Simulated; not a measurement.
# InAu in the L10 ordering: lattice stability ahead of a resistivity run

Question: is the lattice of InAu in the L10 ordering stable, and if so, what are its coupling constant and resistivity?

Main program and level: unnamed code; DFT PBE, scalar-relativistic, plane waves, PAW.

The structure was built from a prototype and need not be the compound's stable phase.

### 1. Starting point

The structure is tetragonal, space group P4/mmm (No. 123). The conventional cell has a = 3.123 Å, b = 3.123 Å, c = 4.417 Å, α = 90.00°, β = 90.00°, γ = 90.00°. Nearest to Au lie 4 Au at 3.12 Å and 8 In at 3.12 Å. Nearest to In lie 4 In at 3.12 Å and 8 Au at 3.12 Å. Farther neighbours are not listed.

### 2. A first look on a coarse mesh

A single point on a coarse mesh shows the starting pressure, whether the crystal is a metal and what a step costs.

input.yaml reads:

```yaml
crystal:
  lattice:
    - [3.12308, 0.0, 0.0]
    - [0.0, 3.12308, 0.0]
    - [0.0, 0.0, 4.41675]
  atoms:
    - { symbol: Au, position: [0.0, 0.0, 0.0] }
    - { symbol: In, position: [0.5, 0.5, 0.5] }
kpoints:
  mp_grid: { grid: [6, 6, 4] }
hamiltonian:
  xc: pbe
scf:
  occupations: { method: gaussian, width: 0.1 }
output:
  forces: true
  stress: true
  eigenvalues: true
```

On the command line:

```console
dft run input.yaml --threads 4 --pin off --max-ram 8192MiB --backend cpu --events-out ev --progress --plain --runs-dir out
```

Numbers of over 12 decimals in the logs are rounded to 6 here.

Log:

```text
[the first part of the log is left out]
Internal energy: -18747.252995 eV  (E = F + TS)
E sigma→0 (E₀):  -18747.256978 eV
Entropy (-TS):   -0.007968 eV (-3.984 meV/atom)
Fermi energy:    14.345732 eV
--- Per-component energies (eV) ---
  E_band       = -296.576056
  E_kinetic    = 846.554879
  E_local      = -3129.490765  (includes V_loc(G=0)·N_el)
  E_nonlocal   = 440.459690
  E_hartree    = 1292.056952
  E_xc         = -443.314788
  E_vxc        = -374.400910  (∫ρ·V_xc dr)
  E_paw        = -13860.713963  (= ΣΔE_a)
  E_vpaw       = -663.819237  (= ΣTr[D̂ρ^β])
  E_aug_tail   = 0.001452  (compensation charges beyond the density's cutoff)
  E_ewald      = -3892.806452
  E_smearing   = -0.007968  (= −TS)
  E_closure    = -0.000000  (closes the sum)
  Σ components = -18747.260962   (vs F -18747.260962, Δ=0.00e0)
--- Forces (eV/Å), atoms counted from 1 ---
  atom   1  Au    -0.00000000    -0.00000000     0.00000000
  atom   2  In     0.00000000    -0.00000000     0.00000000
  max |Σ_I F_I| component: 3.35e-30 eV/Å
--- Stress (GPa, compression-positive) ---
        0.763866       0.000000       0.000000
        0.000000       0.763866       0.000000
        0.000000       0.000000      -4.956558
  P = ⅓ Tr σ = -1.1429 GPa (-11.429 kbar)
--- Band table (eV; the first three rows and the last of 30) ---
  k-point 0: bands = ["-91.0792", "-42.5672", "-42.4786", "-42.4786", "-0.6991", "-0.4463", "-0.1733", "-0.1733", "-0.1026", "4.6355", "9.2511", "9.2900", "10.8593", "10.8593", "11.3621", "13.3128", "15.5931", "20.5945", "20.5945", "25.5055"]
  k-point 1: bands = ["-91.0792", "-42.5673", "-42.4786", "-42.4786", "-0.6964", "-0.4287", "-0.1708", "-0.1708", "-0.1018", "5.1910", "8.8591", "9.2418", "10.7616", "10.7616", "10.9243", "11.3575", "19.3570", "21.4385", "21.4385", "24.9283"]
  k-point 2: bands = ["-91.0792", "-42.5675", "-42.4786", "-42.4786", "-0.6937", "-0.4112", "-0.1683", "-0.1683", "-0.1010", "6.4370", "7.3116", "9.2324", "10.1709", "10.6683", "10.6683", "11.3529", "23.0104", "23.0104", "24.3592", "24.5631"]
  k-point 29: bands = ["-91.0770", "-42.5604", "-42.5183", "-42.5183", "-0.5323", "-0.3660", "-0.3660", "-0.0994", "0.0813", "8.9511", "9.2541", "9.2541", "10.7614", "12.0348", "13.9490", "16.3198", "16.3198", "16.8695", "17.2093", "17.2093"]
```

Run time: 0.91 s. Hardware: 4 threads of Arm Neoverse V2, shared host; peak memory 0.32 GiB; 1.8 s of CPU time.

This step gave:

| Item | Value |
| --- | --- |
| pressure | -1.143 GPa |
| volume per atom | 21.54 Å³ |
| metallic on mesh | yes |
| gap on the k-mesh | 0 eV |

The start is at -1.1 GPa on this mesh and has no gap.

### 3. Relaxing cell and atoms

Lattice constant and positions set the bands and the force constants, so the cell is relaxed first.

input.yaml, the sections that differ from step 2:

```yaml
kpoints:
  mp_grid: { grid: [10, 10, 8] }
relax:
  adjacent_minimum: "off"
  f_tol: 0.005
  max_steps: 80
  cell: { stress_tol: 0.05 }
# crystal, hamiltonian, scf, output: as in step 2
```

Log:

```text
[...]
Crystal: 2 atoms, lattice volume = 43.079 Å³
Basis set: ecut = 420 eV, 855 PW (Γ), exchange–correlation on 48×48×60 points (8 copies of the dense FFT grid, shifted against one another)
Bands: 20, of which v1, the nominal top of the filled ones, is band 16 counted from 1 (15 counted from 0)
Symmetry: 16 space group operations
[...]
k-points: 105 of 800
[...]
SCF iter   1: F=—  HF=-18747.280307 eV  |F-HF|=—  |Δ(HF+E_count)|=         —  Δρ=1.50e-3  dr2=7.22e-4  ethr=1.77e-3  ⟨swp⟩=5.6  Hψ=8805  notcnv=0
[...]
SCF iter   6: F=-18747.280681 eV  HF=-18747.280681 eV  |F-HF|=2.25e-9  |Δ(HF+E_count)|=   7.03e-9  Δρ=4.38e-6  dr2=1.15e-8  ethr=3.13e-10  ⟨swp⟩=4.9  Hψ=7733  notcnv=0
SCF 1 converged in 6 iterations: F = -18747.280681 eV  dr2 = 1.15e-8
[...]
relax step   1: F+E_penalty+E_count = -18747.28068125 eV  Δ(F+E_penalty+E_count) = +0.000e0 eV  max|allowed force component| = 1.578e-29 eV/Å  Δτ_max = 0.0000 Å  P = -1.006 GPa  Ω = 43.079 Å³  (6 SCF iters, dr2 threshold 1.00e-7 eV, accepted)
Crystal: 2 atoms, lattice volume = 42.078 Å³
Basis set: ecut = 420 eV, 823 PW (Γ), exchange–correlation on 48×48×60 points (8 copies of the dense FFT grid, shifted against one another)
[...]
iter 1 solved again at ethr=2.21e-5 eV; its pass at ethr=3.10e-3 eV (dr2=7.09e-3 eV) is discarded
[...]
SCF iter   6: F=-18747.323100 eV  HF=-18747.323100 eV  |F-HF|=2.85e-8  |Δ(HF+E_count)|=   2.07e-7  Δρ=1.11e-5  dr2=8.28e-8  ethr=6.25e-10  ⟨swp⟩=5.4  Hψ=9010  notcnv=0
SCF 2 converged in 6 iterations: F = -18747.323100 eV  dr2 = 8.28e-8
relax step   2: F+E_penalty+E_count = -18747.32309975 eV  Δ(F+E_penalty+E_count) = -4.242e-2 eV  max|allowed force component| = 8.796e-29 eV/Å  Δτ_max = 0.0000 Å  P = +0.485 GPa  Ω = 42.078 Å³  energy of the carried Pulay correction = +3.483e-4 eV  (6 SCF iters, dr2 threshold 2.00e-7 eV, accepted)
Crystal: 2 atoms, lattice volume = 42.647 Å³
Basis set: ecut = 420 eV, 861 PW (Γ), exchange–correlation on 48×48×60 points (8 copies of the dense FFT grid, shifted against one another)
[...]
SCF iter   6: F=-18747.362624 eV  HF=-18747.362624 eV  |F-HF|=1.89e-10  |Δ(HF+E_count)|=   4.99e-8  Δρ=5.23e-6  dr2=6.28e-9  ethr=3.67e-10  ⟨swp⟩=2.7  Hψ=8033  notcnv=0
SCF 3 converged in 6 iterations: F = -18747.362624 eV  dr2 = 6.28e-9
relax step   3: F+E_penalty+E_count = -18747.36262364 eV  Δ(F+E_penalty+E_count) = -3.952e-2 eV  max|allowed force component| = 9.565e-30 eV/Å  Δτ_max = 0.0000 Å  P = -0.066 GPa  Ω = 42.647 Å³  energy of the carried Pulay correction = +1.812e-4 eV  (6 SCF iters, dr2 threshold 2.00e-7 eV, accepted)
[... from here on, the SCF cycles and remarks between the steps are left out ...]
relax step   4: F+E_penalty+E_count = -18747.37457528 eV  Δ(F+E_penalty+E_count) = -1.195e-2 eV  max|allowed force component| = 1.972e-31 eV/Å  Δτ_max = 0.0000 Å  P = +0.837 GPa  Ω = 42.367 Å³  energy of the carried Pulay correction = +2.939e-4 eV  (6 SCF iters, dr2 threshold 2.00e-7 eV, accepted)
relax step   5: F+E_penalty+E_count = -18747.38189300 eV  Δ(F+E_penalty+E_count) = -7.318e-3 eV  max|allowed force component| = 2.367e-30 eV/Å  Δτ_max = 0.0000 Å  P = +0.102 GPa  Ω = 43.039 Å³  energy of the carried Pulay correction = +8.194e-5 eV  (6 SCF iters, dr2 threshold 2.00e-7 eV, accepted)
relax step   6: F+E_penalty+E_count = -18747.36795636 eV  Δ(F+E_penalty+E_count) = +1.394e-2 eV  max|allowed force component| = 2.603e-29 eV/Å  Δτ_max = 0.0000 Å  P = -0.781 GPa  Ω = 43.487 Å³  energy of the carried Pulay correction = -4.156e-5 eV  (6 SCF iters, dr2 threshold 2.00e-7 eV, rejected (line search))
relax step   7: F+E_penalty+E_count = -18747.38392553 eV  Δ(F+E_penalty+E_count) = -2.033e-3 eV  max|allowed force component| = 9.861e-32 eV/Å  Δτ_max = 0.0000 Å  P = +0.024 GPa  Ω = 43.120 Å³  energy of the carried Pulay correction = +6.058e-5 eV  (9 SCF iters, accepted)
relax step   8: F+E_penalty+E_count = -18747.38418969 eV  Δ(F+E_penalty+E_count) = -2.642e-4 eV  max|allowed force component| = 7.100e-30 eV/Å  Δτ_max = 0.0000 Å  P = -0.005 GPa  Ω = 43.147 Å³  energy of the carried Pulay correction = +5.531e-5 eV  (5 SCF iters, dr2 threshold 1.14e-7 eV, accepted)
relax step   9: F+E_penalty+E_count = -18747.38429512 eV  Δ(F+E_penalty+E_count) = -1.054e-4 eV  max|allowed force component| = 2.012e-29 eV/Å  Δτ_max = 0.0000 Å  P = +0.004 GPa  Ω = 43.141 Å³  energy of the carried Pulay correction = +5.611e-5 eV  (4 SCF iters, dr2 threshold 6.72e-8 eV, accepted)
relax step  10: F+E_penalty+E_count = -18747.38645732 eV  Δ(F+E_penalty+E_count) = -2.162e-3 eV  max|allowed force component| = 2.012e-29 eV/Å  Δτ_max = 0.0000 Å  P = +0.108 GPa  Ω = 43.141 Å³  stress off target by 1.80e-1 GPa  SCF on the basis re-selected at this cell (its energy is not comparable with the rows above)  (7 SCF iters)
relax step  11: F+E_penalty+E_count = -18747.38654853 eV  Δ(F+E_penalty+E_count) = -9.122e-5 eV  max|allowed force component| = 4.733e-30 eV/Å  Δτ_max = 0.0000 Å  P = +0.055 GPa  Ω = 43.185 Å³  energy of the carried Pulay correction = -1.431e-5 eV  (4 SCF iters, dr2 threshold 8.10e-8 eV, accepted)
relax step  12: F+E_penalty+E_count = -18747.38653694 eV  Δ(F+E_penalty+E_count) = +1.159e-5 eV  max|allowed force component| = 3.944e-30 eV/Å  Δτ_max = 0.0000 Å  P = -0.023 GPa  Ω = 43.241 Å³  energy of the carried Pulay correction = -3.240e-5 eV  (5 SCF iters, dr2 threshold 9.75e-9 eV, accepted)
[...]
SCF iter   5: F=-18747.386564 eV  HF=-18747.386564 eV  |F-HF|=7.28e-12  |Δ(HF+E_count)|=  7.28e-12  Δρ=8.59e-8  dr2=3.63e-12  ethr=1.00e-12  ⟨swp⟩=5.2  Hψ=8744  notcnv=0
SCF 13 converged in 5 iterations: F = -18747.386564 eV  dr2 = 3.63e-12
relax step  13: F+E_penalty+E_count = -18747.38656439 eV  Δ(F+E_penalty+E_count) = -2.745e-5 eV  max|allowed force component| = 2.761e-30 eV/Å  Δτ_max = 0.0000 Å  P = -0.023 GPa  Ω = 43.241 Å³  stress off target by 2.86e-2 GPa  SCF on the basis re-selected at this cell (its energy is not comparable with the rows above)  (5 SCF iters)
[...]
SCF converged after 5 iterations
Free energy (F): -18747.386564 eV
[...]
Internal energy: -18747.384076 eV  (E = F + TS)
E sigma→0 (E₀):  -18747.385320 eV
Entropy (-TS):   -0.002489 eV (-1.244 meV/atom)
Fermi energy:    14.366875 eV
[...]
--- Stress (GPa, compression-positive) ---
       -0.020722       0.000000       0.000000
        0.000000      -0.020722       0.000000
        0.000000       0.000000      -0.028627
  P = ⅓ Tr σ = -0.0234 GPa (-0.234 kbar)
--- Band table (eV; the first three rows and the last of 105) ---
  k-point 0: bands = [... 12 lower, 10.6015, 10.6015, 10.6874, 16.7376, 17.8277, 17.8277, 18.7495, 23.3164]
  k-point 1: bands = [... 12 lower, 10.5060, 10.5060, 10.6827, 15.0455, 18.1840, 18.1840, 20.1404, 23.6139]
  k-point 2: bands = [... 12 lower, 10.2940, 10.2940, 10.6712, 12.9251, 19.1717, 19.1717, 21.2492, 23.3977]
  k-point 104: bands = [... 12 lower, 11.0423, 11.1957, 13.0699, 15.3375, 16.8515, 16.8515, 16.9478, 17.4169]
--- Relaxed structure (11 steps of the walk, 10 accepted, 2 SCFs on fresh bases) ---
  F+E_penalty+E_count = -18747.38656439 eV   max|allowed force component| = 2.761e-30 eV/Å   (the final SCF, on the basis selected at the relaxed cell)
  cell:  # Å, volume = 43.2407 Å³
    - [3.456058, 0, 0.0]
    - [0, 3.456058, 0.0]
    - [0.0, 0.0, 3.620188]
  atoms:
    - { symbol: Au, position: [0, 0, 0.0] }
    - { symbol: In, position: [0.5, 0.5, 0.500000] }
```

It took 14 s on 4 threads; peak memory 0.41 GiB.

The steps of the relaxation:

```
step  energy less that of the first step (eV)  largest force component (eV/Å)  pressure (GPa)  volume (Å³)
   1                                   0.0000                          0.0000           -1.01        43.08
   2                                  -0.0424                          0.0000            0.48        42.08
   3                                  -0.0819                          0.0000           -0.07        42.65
   4                                  -0.0939                          0.0000            0.84        42.37
   5                                  -0.1012                          0.0000            0.10        43.04
   6                                  -0.0873                          0.0000           -0.78        43.49
   7                                  -0.1032                          0.0000            0.02        43.12
   8                                  -0.1035                          0.0000           -0.01        43.15
   9                                  -0.1036                          0.0000            0.00        43.14
 10*                                  -0.1058                          0.0000            0.11        43.14
  11                                  -0.1059                          0.0000            0.05        43.19
  12                                  -0.1059                          0.0000           -0.02        43.24
 13*                                  -0.1059                          0.0000           -0.02        43.24
```

Relaxation steps marked * repeat the geometry before them on a plane-wave basis chosen anew for their cell, so energy and pressure can jump there. Relaxation step 6 was tried and not accepted.

Forces are held to the 16 operations that the run works with; a distortion that breaks them can't arise in this run.

```
     cell as run  before  after   change
           a (Å)   3.123  3.456  +10.7 %
           b (Å)   3.123  3.456  +10.7 %
           c (Å)   4.417  3.620  -18.0 %
volume (Å³/atom)   21.54  21.62   +0.4 %
```

Final coordinates:

```
Au In
1.0
     3.45606    0.00000    0.00000
     0.00000    3.45606    0.00000
     0.00000    0.00000    3.62019
Au In
1 1
Cartesian
  0.0000 0.0000 0.0000
  1.7280 1.7280 1.8101
```

Numbers from this step:

```
pressure        : -0.02336 GPa
volume per atom : 21.62 Å³
```

The largest force is now zero by symmetry and the largest stress component 0.029 GPa.

### 4. Tight relaxation

No force is left; the cell is relaxed once more with another smearing and tight thresholds.

input.yaml reads:

```yaml
crystal:
  lattice:
    - [3.4560581317, 0.0, 0.0]
    - [0.0, 3.4560581317, 0.0]
    - [0.0, 0.0, 3.6201877023]
  atoms:
    - { symbol: Au, position: [0.0, 0.0, 0.0] }
    - { symbol: In, position: [0.5, 0.5, 0.5] }
kpoints:
  mp_grid: { grid: [10, 10, 8] }
hamiltonian:
  xc: pbe
scf:
  occupations: { method: methfessel_paxton, width: 0.2 }
output:
  forces: true
  stress: true
  eigenvalues: true
  write_density: true
  write_potential: true
  elf: true
  volumetric_format: npy
relax:
  adjacent_minimum: "off"
  f_tol: 0.001
  max_steps: 60
  cell: { stress_tol: 0.01 }
```

Log:

```text
[the first part of the log is left out]
  E_hartree    = 1284.979961
  E_xc         = -443.734313
  E_vxc        = -374.911944  (∫ρ·V_xc dr)
  E_paw        = -13860.346433  (= ΣΔE_a)
  E_vpaw       = -663.369498  (= ΣTr[D̂ρ^β])
  E_aug_tail   = 0.001421  (compensation charges beyond the density's cutoff)
  E_ewald      = -3897.521181
  E_smearing   = 0.000968  (= −TS)
  E_closure    = 0.000000  (closes the sum)
  Σ components = -18747.385215   (vs F -18747.385215, Δ=0.00e0)
[...]
--- Stress (GPa, compression-positive) ---
       -0.000521       0.000000       0.000000
        0.000000      -0.000521       0.000000
        0.000000       0.000000       0.000049
  P = ⅓ Tr σ = -0.0003 GPa (-0.003 kbar)
--- Band table (eV; the first three rows and the last of 105) ---
[...]
--- Relaxed structure (3 steps of the walk, 3 accepted, 1 SCFs on fresh bases) ---
[...]
cell:  # Å, volume = 43.2240 Å³
    - [3.457240, 0, 0.0]
    - [0, 3.457240, 0.0]
    - [0.0, 0.0, 3.616314]
  atoms:
    - { symbol: Au, position: [0, 0.0, 0.0] }
    - { symbol: In, position: [0.500000, 0.500000, 0.500000] }
```

Wall time 4.3 s (4 threads); peak memory 0.41 GiB; 16 s of CPU time.

Relaxation path:

```
step  energy less that of the first step (eV)  largest force component (eV/Å)  pressure (GPa)  volume (Å³)
   1                                   0.0000                          0.0000           -0.02        43.24
   2                                   0.0000                          0.0000            0.01        43.22
   3                                   0.0000                          0.0000            0.00        43.22
   4                                   0.0000                          0.0000            0.00        43.22
```

The log counts 1 steps on a newly chosen plane-wave basis, not all of them marked here; energy and pressure can jump at such steps.

```
conventional cell, symmetrised  before  after  change
                         a (Å)   3.456  3.457  +0.0 %
                         b (Å)   3.456  3.457  +0.0 %
                         c (Å)   3.620  3.616  -0.1 %
              volume (Å³/atom)   21.62  21.61  -0.0 %
```

The relaxed structure:

```
Au In
1.0
     3.45724    0.00000    0.00000
     0.00000    3.45724    0.00000
     0.00000    0.00000    3.61631
Au In
1 1
Direct
  0.00000 0.00000 0.00000
  0.50000 0.50000 0.50000
```

This step gave:

- pressure: -3.31e-4 GPa
- volume per atom: 21.61 Å³

Valence density in the ac plane at fractional y = 0.500, with atoms of In within 0.2 Å of it. It is the smooth field of the valence electrons, not physical close to the nuclei.

Values in e/Å³, 14 rows by 14 columns, each cell a mean:
```
 0  0  0  0  0  0  0  0  0  0  0  0  0  0
 0  0  0  0  0  0  0  0  0  0  0  0  0  0
 0  0  0  0  0  0  0  0  0  0  0  0  0  0
 0  0  0  0  0  1  1  1  1  1  0  0  0  0
 0  0  0  0  1  2  3  4  3  2  1  0  0  0
 0  0  0  1  2  4  7  9  7  3  1  0  0  0
 0  0  0  1  2  5 10 12  9  5  2  0  0  0
 0  0  0  1  2  5  8 10  8  4  1  0  0  0
 0  0  0  0  1  2  4  5  4  2  1  0  0  0
 0  0  0  0  0  1  1  2  1  1  0  0  0  0
 0  0  0  0  0  0  0  1  0  0  0  0  0  0
 0  0  0  0  0  0  0  0  0  0  0  0  0  0
 0  0  0  0  0  0  0  0  0  0  0  0  0  0
 0  0  0  0  0  0  0  0  0  0  0  0  0  0
```
Columns run along a (3.5 Å), rows up along c (3.6 Å). Atoms in or near the plane, at fractional coordinates: In at (0.50, 0.50).

Electrostatic potential energy in the ac plane at fractional y = 0.500, with atoms of In within 0.2 Å of it. With pseudopotentials it is smooth inside the atoms' cores, unlike the true potential.

Values in eV, 14 rows by 14 columns, each cell a mean:
```
 17  17  17  17  16  16  15  15  15  16  16  17  17  17
 17  17  17  16  15  14  13  13  13  14  15  16  17  17
 17  17  16  14  12   9   6   5   7  10  13  15  16  17
 16  16  14  11   5  -4 -11 -13 -10  -2   7  12  15  16
 16  15  13   7  -6 -18 -24 -26 -23 -16  -2   9  13  15
 15  14  11   1 -15 -26 -29 -29 -29 -25 -11   5  12  15
 15  14  10  -2 -19 -28 -30 -29 -30 -27 -15   2  11  14
 15  14  11   0 -17 -27 -29 -29 -29 -26 -13   4  12  15
 16  15  12   5  -9 -21 -26 -28 -26 -19  -5   8  13  15
 16  16  14  10   3  -7 -14 -17 -13  -5   5  12  14  16
 17  16  15  13  10   6   2   0   3   7  11  14  16  17
 17  17  16  16  14  13  12  11  12  13  15  16  17  17
 17  17  17  17  16  15  15  15  15  16  16  17  17  17
 17  17  17  17  17  16  16  16  16  16  17  17  17  17
```
Columns run along a (3.5 Å; values clipped at the 3rd and 97th percentile), rows up along c (3.6 Å). Atoms in or near the plane, at fractional coordinates: In at (0.50, 0.50).

ELF in the ac plane at fractional y = 0.500, with atoms of In within 0.2 Å of it. It is the smooth field of the valence electrons, not physical close to the nuclei.

Ten even steps from '0' (0.00) to '9' (0.27), each cell a mean:
```
55566665666655
56677777777766
66777788877776
67778999998777
67789854699877
67799410159877
67798200039977
67798300049977
67789732489877
67779998998777
66787899987876
56677777777766
55666666666655
55555555556555
```
Columns run along a (3.5 Å), rows up along c (3.6 Å). Atoms in or near the plane, at fractional coordinates: In at (0.50, 0.50).

The largest force is now zero by symmetry and the largest stress component 5.2e-4 GPa, small enough for phonons.

(Continued in part 2 of 2.)

[Logs are printed without paths, hosts, clocks, repeated set-up lines and the standing remarks that a program may print on its own settings, such as how far it seeks lower states.]

[Hosts, paths, dates, database ids (printed as entryN), source tags and the programs' standing remarks are cut or masked in the printed files.]
